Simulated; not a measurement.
**3-layer bismuthene (AB) in a perpendicular field**

Wanted: the out-of-plane response of the 3-layer bismuthene (AB). A positive field points along +c.

Method: plane-wave DFT, PBE-D4, built-in PAW.

## Step 1: Starting point

The cell holds 6 atoms: 6 Bi. Its edges and angles: a = 4.340 Å, b = 4.340 Å, c = 29.220 Å, α = 90.0°, β = 90.0°, γ = 120.0°. Regions: layer 1: bismuthene, 2 atoms (2 Bi); layer 2: bismuthene, 2 atoms (2 Bi); layer 3: bismuthene, 2 atoms (2 Bi). Vacuum lies along c.

## Step 2: Relaxation

The starting cell is a guess, so the in-plane lattice and the atoms are relaxed first, with the slab cut off from its images along the normal. The program lengthens the vector along the normal by itself, so c and the volume that it reports differ from the typed ones.

Input file input.yaml:

```yaml
crystal:
  lattice:
    - [4.34, 0.0, 0.0]
    - [-2.17, 3.7585502524, 0.0]
    - [0.0, 0.0, 29.22]
  atoms:
    - { symbol: Bi, position: [0.6666666667, 0.3333333333, 0.3080082136] }
    - { symbol: Bi, position: [0.3333333333, 0.6666666667, 0.3675564682] }
    - { symbol: Bi, position: [0.0, 0.0, 0.4702258727] }
    - { symbol: Bi, position: [0.6666666667, 0.3333333333, 0.5297741273] }
    - { symbol: Bi, position: [0.6666666667, 0.3333333333, 0.6324435318] }
    - { symbol: Bi, position: [0.3333333333, 0.6666666667, 0.6919917864] }
  periodic: [true, true, false]
kpoints:
  mp_grid: { grid: [12, 12, 1] }
hamiltonian:
  xc: pbe
  dispersion: d4
scf:
  occupations: { method: fermi_dirac, width: 0.05 }
  convergence: { dr2_threshold: 1.0e-09 }
relax:
  f_tol: 0.004
  max_steps: 90
  cell: {}
output:
  write_potential: true
  write_density: true
  volumetric_format: npy
```

Run with:

```sh
$ dft run input.yaml --threads 4 --pin off --max-ram 6144MiB --backend cpu --events-out ev --progress --plain --runs-dir out
```

Numbers of over 12 decimals in the logs are rounded to 6 here.

Log:

```text
Warning: crystal.periodic: the lattice vector that does not repeat stood 0.000° off the slab's normal, 29.220 Å along it as the deck builds it. The run solves the slab on a vector along the normal, 46.240 Å long, with every atom where it was (on the deck's vector they left 18.00 Å outside them, and the widest stretch free of ions among them is 3.00 Å). A fractional position that the run reports is one of the run's ce [...]
Warning: relax.cell: scf.convergence.dr2_threshold = 1e-9 eV is looser than the 1.33247936247e-10 eV advised for a relaxation that steers and ends on the stress (1e-10 eV for each atom of the cell: 6, times the square of relax.cell.stress_2d_tol = 0.05 N/m over 21.2 Å (the atoms' height at the walk's start and 5 Å past either face), 2.356e-2 GPa, over a crystal's default 0.05). What an SCF threshold leaves in a stress goes as its square root, and in the free energy as the threshold itself, and one threshold admits the most on a small cell: [figures from the program's tests cut] Set scf.convergence.dr2_threshold to 1.33247936247e-10 eV or tighter. [rest of the remark cut]
crystal.periodic: the lattice vector that does not repeat stood 0.000° off the slab's normal, 29.220 Å along it as the deck builds it. The run solves the slab on a vector along the normal, 46.240 Å long, with every atom where it was (on the deck's vector they left 18.00 Å outside them, and the widest stretch free of ions among them is 3.00 Å). A fractional position that the run reports is one of the run's cell, which [...]
Engine: dft, aarch64-unknown-linux-gnu
Pseudopotentials: kind: paw
Pseudopotential: Bi, paw, valence charge 15, recommended cutoff 420 eV (normal), Bi.paw
Functional definition: PBE
  parameter kappa = 0.804
  parameter beta = 0.066725
  exchange = pbe_x(kappa = kappa, mu = beta*pi^2/3)
  correlation = pbe_c(beta = beta)
Crystal: 6 atoms, lattice volume = 754.272 Å³
Basis set: ecut = 420 eV, 14825 PW (Γ), exchange–correlation on 60×60×640 points (8 copies of the dense FFT grid, shifted against one another)
Bands: 54, of which v1, the nominal top of the filled ones, is band 45 counted from 1 (44 counted from 0)
Symmetry: 6 space group operations
Space group: P3m1 (ITA 156), of the structure as read, at distance tolerance 9.1e-5 Å
k-points: 19 of 144 (time reversal used)
Non-local potential: Bi, projectors of the file, l = 0: 2, l = 1: 2, l = 2: 2, l = 3: 2
PAW form: soft (Blöchl's): semilocal exchange-correlation on the pseudo side does not see the compensation charge
PAW one-centre angular grid: Bi, 590 points (default); XC on 64 Gauss nodes
Initial density: superposition of atomic densities (neutral atoms: chi_scale 0, normalization atom), corrected by the library's trained network
Initial wavefunctions: pseudopotential atomic-orbital guess
Functional: x = pbe(κ = 0.804, μ = 0.219515), c = pbe(β = 0.066725)
SCF iter   1: F=—  HF=-74380.709865 eV  |F-HF|=—  |Δ(HF+E_count)|=         —  Δρ=1.04e-3  dr2=1.65e-1  ethr=1.77e-3  ⟨swp⟩=16.5  Hψ=6671  notcnv=0  defer=6
preconditioner: auto → LDOS  [metal: Δε(μ)=0.099 eV  Ē_g=7.706 eV  σ=0.050 eV  W_gap=0.38  n_scr=106 (ndim 8)  ℏωp=7.4 eV  f_vac=0.671  D(μ)=1.50/eV (n_scr^D=8)  β→1.0]
SCF iter   2: F=—  HF=-74380.719926 eV  |F-HF|=—  |Δ(HF+E_count)|=   1.01e-2  Δρ=1.45e-3  dr2=2.04e-1  ethr=1.83e-4  ⟨swp⟩=4.9  Hψ=2422  notcnv=0  defer=27
SCF iter   3: F=—  HF=-74380.702961 eV  |F-HF|=—  |Δ(HF+E_count)|=   1.70e-2  Δρ=4.00e-4  dr2=1.07e-2  ethr=1.83e-4  ⟨swp⟩=2.0  Hψ=1194  notcnv=0  defer=27
SCF iter   4: F=—  HF=-74380.702184 eV  |F-HF|=—  |Δ(HF+E_count)|=   7.77e-4  Δρ=1.24e-4  dr2=8.27e-4  ethr=1.19e-5  ⟨swp⟩=3.1  Hψ=1863  notcnv=0  defer=27
SCF iter   5: F=—  HF=-74380.702105 eV  |F-HF|=—  |Δ(HF+E_count)|=   7.90e-5  Δρ=4.19e-5  dr2=3.68e-5  ethr=9.19e-7  ⟨swp⟩=2.8  Hψ=1956  notcnv=0  defer=27
SCF iter   6: F=—  HF=-74380.702104 eV  |F-HF|=—  |Δ(HF+E_count)|=   1.09e-6  Δρ=1.60e-5  dr2=6.57e-6  ethr=4.08e-8  ⟨swp⟩=3.2  Hψ=2063  notcnv=0  defer=27
SCF iter   7: F=—  HF=-74380.702395 eV  |F-HF|=—  |Δ(HF+E_count)|=   2.91e-4  Δρ=3.60e-6  dr2=2.95e-7  ethr=7.30e-9  ⟨swp⟩=2.7  Hψ=1981  notcnv=0  defer=27
SCF iter   8: F=—  HF=-74380.702395 eV  |F-HF|=—  |Δ(HF+E_count)|=   2.26e-7  Δρ=1.07e-6  dr2=3.52e-8  ethr=3.28e-10  ⟨swp⟩=3.2  Hψ=2038  notcnv=0  defer=27
SCF iter   9: F=—  HF=-74380.702395 eV  |F-HF|=—  |Δ(HF+E_count)|=   3.12e-8  Δρ=3.16e-7  dr2=1.80e-9  ethr=3.91e-11  ⟨swp⟩=3.1  Hψ=1976  notcnv=0  defer=27
SCF iter  10: F=-74380.702395 eV  HF=-74380.702395 eV  |F-HF|=5.97e-10  |Δ(HF+E_count)|=   3.78e-9  Δρ=1.03e-7  dr2=2.93e-10  ethr=1.11e-12  ⟨swp⟩=11.9  Hψ=8493  notcnv=0
SCF 1 converged in 10 iterations: F = -74380.702395 eV  dr2 = 2.93e-10
  greatest PAW one-centre occupation: 0.987 electrons in one spin orbital (limit 2), on the Bi atom at site 2 (counted from 0), in its partial waves of l = 2
relax step   1: F+E_penalty+E_count = -74380.70239545 eV  Δ(F+E_penalty+E_count) = +0.000e0 eV  max|allowed force component| = 1.270e0 eV/Å  Δτ_max = 0.0000 Å  P = -0.318 N/m  Ω = 754.272 Å³  fix = [c, alpha, beta]  reactions: c +0.000 N/m  (10 SCF iters, accepted)
Crystal: 6 atoms, lattice volume = 755.481 Å³
Basis set: ecut = 420 eV, 14837 PW (Γ), exchange–correlation on 60×60×640 points (8 copies of the dense FFT grid, shifted against one another)
Initial density: handed on by an earlier stage of this run
Initial wavefunctions: those handed on with the density
iter 1 solved again at ethr=7.65e-5 eV; its pass at ethr=3.10e-3 eV (dr2=6.89e-2 eV) is discarded
SCF iter   1: F=—  HF=-74380.966229 eV  |F-HF|=—  |Δ(HF+E_count)|=         —  Δρ=2.60e-3  dr2=6.76e-2  ethr=7.65e-5  ⟨swp⟩=3.0  Hψ=6169  notcnv=0
preconditioner: auto → LDOS  [metal: Δε(μ)=0.097 eV  Ē_g=7.750 eV  σ=0.050 eV  W_gap=0.42  n_scr=106 (ndim 8)  ℏωp=7.4 eV  f_vac=0.671  D(μ)=1.42/eV (n_scr^D=8)  β→1.0]
SCF iter   2: F=—  HF=-74380.971069 eV  |F-HF|=—  |Δ(HF+E_count)|=   4.84e-3  Δρ=1.10e-3  dr2=8.53e-2  ethr=7.51e-5  ⟨swp⟩=3.6  Hψ=2173  notcnv=0
SCF iter   3: F=—  HF=-74380.962417 eV  |F-HF|=—  |Δ(HF+E_count)|=   8.65e-3  Δρ=4.71e-4  dr2=1.27e-2  ethr=7.51e-5  ⟨swp⟩=3.0  Hψ=1467  notcnv=0
SCF iter   4: F=—  HF=-74380.961295 eV  |F-HF|=—  |Δ(HF+E_count)|=   1.12e-3  Δρ=1.50e-4  dr2=4.22e-4  ethr=1.41e-5  ⟨swp⟩=2.5  Hψ=1369  notcnv=0
SCF iter   5: F=—  HF=-74380.961179 eV  |F-HF|=—  |Δ(HF+E_count)|=   1.16e-4  Δρ=3.56e-5  dr2=5.54e-5  ethr=4.68e-7  ⟨swp⟩=2.9  Hψ=2041  notcnv=0
SCF iter   6: F=—  HF=-74380.961203 eV  |F-HF|=—  |Δ(HF+E_count)|=   2.47e-5  Δρ=1.77e-5  dr2=1.41e-5  ethr=6.15e-8  ⟨swp⟩=2.2  Hψ=1905  notcnv=0
[...]
SCF 3 converged in 10 iterations: F = -74381.028924 eV  dr2 = 2.00e-10
relax step   3: F+E_penalty+E_count = -74381.02892418 eV  Δ(F+E_penalty+E_count) = -6.743e-2 eV  max|allowed force component| = 1.450e-1 eV/Å  Δτ_max = 0.1344 Å  P = +0.187 N/m  Ω = 754.203 Å³  energy of the carried Pulay correction = +3.549e-6 eV  fix = [c, alpha, beta]  reactions: c +0.000 N/m  (10 SCF iters, accepted)
[...]
relax step   4: F+E_penalty+E_count = -74381.03681222 eV  Δ(F+E_penalty+E_count) = -7.888e-3 eV  max|allowed force component| = 8.586e-2 eV/Å  Δτ_max = 0.1613 Å  P = -0.154 N/m  Ω = 768.982 Å³  energy of the carried Pulay correction = -7.456e-4 eV  fix = [c, alpha, beta]  reactions: c -0.000 N/m  (10 SCF iters, accepted)
[...]
relax step   5: F+E_penalty+E_count = -74381.04198710 eV  Δ(F+E_penalty+E_count) = -5.175e-3 eV  max|allowed force component| = 3.967e-2 eV/Å  Δτ_max = 0.0785 Å  P = -0.038 N/m  Ω = 762.162 Å³  energy of the carried Pulay correction = -4.017e-4 eV  fix = [c, alpha, beta]  reactions: c -0.000 N/m  (10 SCF iters, accepted)
[...]
relax step   6: F+E_penalty+E_count = -74381.04253927 eV  Δ(F+E_penalty+E_count) = -5.522e-4 eV  max|allowed force component| = 6.223e-3 eV/Å  Δτ_max = 0.0147 Å  P = +0.008 N/m  Ω = 762.057 Å³  energy of the carried Pulay correction = -3.964e-4 eV  fix = [c, alpha, beta]  reactions: c +0.000 N/m  (8 SCF iters, accepted)
[...]
relax step   7: F+E_penalty+E_count = -74381.04257249 eV  Δ(F+E_penalty+E_count) = -3.322e-5 eV  max|allowed force component| = 1.112e-2 eV/Å  Δτ_max = 0.0095 Å  P = -0.012 N/m  Ω = 761.996 Å³  energy of the carried Pulay correction = -3.933e-4 eV  fix = [c, alpha, beta]  reactions: c -0.000 N/m  (7 SCF iters, accepted)
[...]
relax step   8: F+E_penalty+E_count = -74381.04258282 eV  Δ(F+E_penalty+E_count) = -1.033e-5 eV  max|allowed force component| = 2.385e-3 eV/Å  Δτ_max = 0.0016 Å  P = +0.000 N/m  Ω = 762.000 Å³  energy of the carried Pulay correction = -3.935e-4 eV  fix = [c, alpha, beta]  reactions: c +0.000 N/m  (6 SCF iters, accepted)
Initial wavefunctions: pseudopotential atomic-orbital guess (no wavefunctions were taken with the density)
iter 1 solved again at ethr=5.23e-7 eV; its pass at ethr=3.10e-3 eV (dr2=4.71e-4 eV) is discarded
SCF iter   1: F=—  HF=-74381.040832 eV  |F-HF|=—  |Δ(HF+E_count)|=         —  Δρ=4.27e-5  dr2=4.31e-7  ethr=5.23e-7  ⟨swp⟩=5.5  Hψ=10388  notcnv=0
eigensolver tolerance schedule: the retry pair's looser diagonalisation over-reported the residual by 1091.84 of it (diagonalisation noise at 0.23 of the residual, at the tolerance the schedule requests for it); recorded, not acted on — ethr = c·dr2/N_el stays at c = 1.0e-1
preconditioner: auto → LDOS  [metal: Δε(μ)=0.015 eV  Ē_g=7.734 eV  σ=0.050 eV  W_gap=0.08  n_scr=106 (ndim 8)  ℏωp=7.3 eV  f_vac=0.673  D(μ)=1.39/eV (n_scr^D=8)  β→1.0]
SCF iter   2: F=—  HF=-74381.042975 eV  |F-HF|=—  |Δ(HF+E_count)|=   2.14e-3  Δρ=3.34e-6  dr2=2.03e-7  ethr=4.79e-10  ⟨swp⟩=5.4  Hψ=3790  notcnv=0
SCF iter   3: F=—  HF=-74381.042966 eV  |F-HF|=—  |Δ(HF+E_count)|=   8.82e-6  Δρ=1.67e-6  dr2=1.01e-7  ethr=2.26e-10  ⟨swp⟩=2.5  Hψ=1902  notcnv=0
SCF iter   4: F=—  HF=-74381.042974 eV  |F-HF|=—  |Δ(HF+E_count)|=   8.46e-6  Δρ=5.65e-7  dr2=1.57e-8  ethr=1.12e-10  ⟨swp⟩=2.9  Hψ=1398  notcnv=0
SCF iter   5: F=-74381.042975 eV  HF=-74381.042975 eV  |F-HF|=2.79e-8  |Δ(HF+E_count)|=   2.95e-7  Δρ=1.14e-7  dr2=5.32e-10  ethr=1.11e-12  ⟨swp⟩=15.3  Hψ=10377  notcnv=0
SCF 9 converged in 5 iterations: F = -74381.042975 eV  dr2 = 5.32e-10
relax step   9: F+E_penalty+E_count = -74381.04297454 eV  Δ(F+E_penalty+E_count) = -3.917e-4 eV  max|allowed force component| = 2.372e-3 eV/Å  Δτ_max = 0.0000 Å  P = -0.001 N/m  Ω = 762.000 Å³  fix = [c, alpha, beta]  reactions: c -0.000 N/m  stress off target by 8.25e-4 N/m on what of the cell is left free  SCF on the basis re-selected at this cell (its energy is not comparable with the rows above)  (5 SCF iters)
basis re-selected at this cell: Δ(F+E_penalty+E_count) = -3.917e-4 eV, ΔP = -0.001 N/m vs the last step (what re-selecting the basis moved, of the pressure what is left beyond the Pulay correction that the steps carried, after the strain that the cell walked since its last selection, with what the two solves' SCF thresholds leave and, on support functions, any second-order correction that the steps lacked; it is no m [...]
WARN: The output density's exchange-correlation potential varies sharply where the density is thin. Do not read a vacuum level from v_tot or v_xc, or from such a field of the output density. On a cell that repeats whose density bears no net charge and no dipole along the vacuum's axis use v_es (v_loc + v_h of the components); under efield.dipole_correction with no amplitude use v_es + v_field, which holds any externa [...]
SCF converged after 5 iterations
Free energy (F): -74381.042975 eV
Harris-Foulkes:  -74381.042975 eV  (|F-HF|=2.79e-8)
Internal energy: -74381.032707 eV  (E = F + TS)
E sigma→0 (E₀):  -74381.037841 eV
Entropy (-TS):   -0.010268 eV (-1.711 meV/atom)
Fermi energy:    -3.761521 eV
--- Per-component energies (eV) ---
  E_band       = -1882.831676
  E_kinetic    = 1814.756052
  E_local      = -320312.086261  (includes V_loc(G=0)·N_el)
  E_nonlocal   = 3355.699701
  E_hartree    = 157918.911031
  E_xc         = -905.630223
  E_vxc        = -862.703537  (∫ρ·V_xc dr)
  E_paw        = -63979.257454  (= ΣΔE_a)
  E_vpaw       = -1716.310537  (= ΣTr[D̂ρ^β])
  E_aug_tail   = -0.002613  (compensation charges beyond the density's cutoff)
  E_ewald      = 147728.843031
  E_disp       = -2.265970  (pairwise vdW)
  E_smearing   = -0.010268  (= −TS)
  E_closure    = 0.000000  (closes the sum)
  Σ components = -74381.042975   (vs F -74381.042975, Δ=0.00e0)
--- Forces (eV/Å), atoms counted from 1 ---
  atom   1  Bi     0.00000000    -0.00000000     0.00050724
  atom   2  Bi     0.00000000     0.00000000    -0.00042687
  atom   3  Bi     0.00000000    -0.00000000     0.00073510
  atom   4  Bi    -0.00000000     0.00000000    -0.00046557
  atom   5  Bi     0.00000000     0.00000000    -0.00237239
  atom   6  Bi     0.00000000     0.00000000     0.00202169
  max |Σ_I F_I| component: 8.02e-7 eV/Å
--- 2D stress c σ (N/m, compression-positive) ---
       -0.000825      -0.000000      -0.000000
        0.000000      -0.000825       0.000000
       -0.000000       0.000000      -0.000000
  P = ½ c Tr σ = -0.0008 N/m
--- Band table (eV; the first three rows and the last of 19) ---
  k-point 0: bands = [... 41 lower, -4.3536, -4.2169, -4.2169, -4.1979, -4.0074, -2.7483, -2.3058, -2.3058, ... 5 higher]
  k-point 1: bands = [... 41 lower, -4.4867, -4.4544, -4.3157, -3.7574, -3.3205, -2.8669, -2.3346, -2.1924, ... 5 higher]
  k-point 2: bands = [... 41 lower, -4.8102, -4.6624, -4.5816, -4.1615, -3.1832, -2.8940, -2.2514, -1.9961, ... 5 higher]
  k-point 18: bands = [... 41 lower, -6.2868, -6.1274, -6.0374, -5.3971, -3.1223, -2.9018, -2.5422, -2.1882, ... 5 higher]
  the weakly bound empty levels are not read free of the cell's end (no_gap_told)
--- Relaxed structure (8 steps of the walk, 8 accepted, 1 SCFs on fresh bases) ---
  F+E_penalty+E_count = -74381.04297454 eV   max|allowed force component| = 2.372e-3 eV/Å   (the final SCF, on the basis selected at the relaxed cell)
  cell:  # Å, volume = 761.9996 Å³
    - [4.362176, 0, 0]
    - [-2.181088, 3.777755, 0]
    - [0, 0, 46.239999994432]
  atoms:
    - { symbol: Bi, position: [0.666667, 0.333333, 0.199396] }
    - { symbol: Bi, position: [0.333333, 0.666667, 0.236288] }
    - { symbol: Bi, position: [-2.4671622769088904e-17, -1.8503717076816678e-17, 0.289761] }
    - { symbol: Bi, position: [0.666667, 0.333333, 0.326600] }
    - { symbol: Bi, position: [0.666667, 0.333333, 0.403380] }
    - { symbol: Bi, position: [0.333333, 0.666667, 0.440337] }
```

Elapsed: 6 min, on 4 threads of Arm Neoverse V2, shared host; peak memory 1.5 GiB; 14 min of CPU time.

Step by step:

```
step  energy less that of the first step (eV)  largest force component (eV/Å)  volume (Å³)
   1                                   0.0000                          1.2703       754.27
   2                                  -0.2591                          0.3970       755.48
   3                                  -0.3265                          0.1450       754.20
   4                                  -0.3344                          0.0859       768.98
   5                                  -0.3396                          0.0397       762.16
   6                                  -0.3401                          0.0062       762.06
   7                                  -0.3402                          0.0111       762.00
   8                                  -0.3402                          0.0024       762.00
  9*                                  -0.3406                          0.0024       762.00
```

Relaxation steps marked * repeat the geometry before them on a plane-wave basis chosen anew for their cell, so energy and pressure can jump there.

The run keeps the 6 symmetry operations that it works with, so distortions that break them were not tested.

```
cell as run  before  after  change
      a (Å)   4.340  4.362  +0.5 %
      b (Å)   4.340  4.362  +0.5 %
```

The atoms that moved most (Å, along periodic axes as changes of fractional coordinates times the final cell, across vacuum about the mean position):

```
atom     dx     dy      dz  length
 Bi4  0.000  0.000  -0.378   0.378
 Bi3  0.000  0.000  -0.341   0.341
 Bi1  0.000  0.000   0.220   0.220
 Bi2  0.000  0.000   0.186   0.186
 Bi5  0.000  0.000   0.172   0.172
 Bi6  0.000  0.000   0.141   0.141
```

Final coordinates:

```cif
data_structure
_symmetry_space_group_name_H-M 'P 1'
_symmetry_Int_Tables_number 1
_cell_length_a 4.3622
_cell_length_b 4.3622
_cell_length_c 46.2400
_cell_angle_alpha 90.000
_cell_angle_beta 90.000
_cell_angle_gamma 120.000
_cell_volume 762.00
loop_
_atom_site_label
_atom_site_type_symbol
_atom_site_fract_x
_atom_site_fract_y
_atom_site_fract_z
_atom_site_occupancy
Bi1 Bi 0.66667 0.33333 0.19940 1
Bi2 Bi 0.33333 0.66667 0.23629 1
Bi3 Bi 0.00000 0.00000 0.28976 1
Bi4 Bi 0.66667 0.33333 0.32660 1
Bi5 Bi 0.66667 0.33333 0.40338 1
Bi6 Bi 0.33333 0.66667 0.44034 1
```

This step gave:

- energy at zero smearing: -74381.0378 eV

The lattice constant a goes from 4.340 to 4.362 Å.

(Part 1 of 3 ends here.)

[Logs are printed without paths, hosts, clocks, repeated set-up lines and the standing remarks that a program may print on its own settings, such as how far it seeks lower states.]

[Hosts, paths, dates, database ids (printed as entryN), source tags and the programs' standing remarks are cut or masked in the printed files.]

[Maps of the electrostatic potential energy from the program leave out the sawtooth potential of an applied field or a dipole correction, so their vacuum need not be flat; planar profiles and work functions include it.]
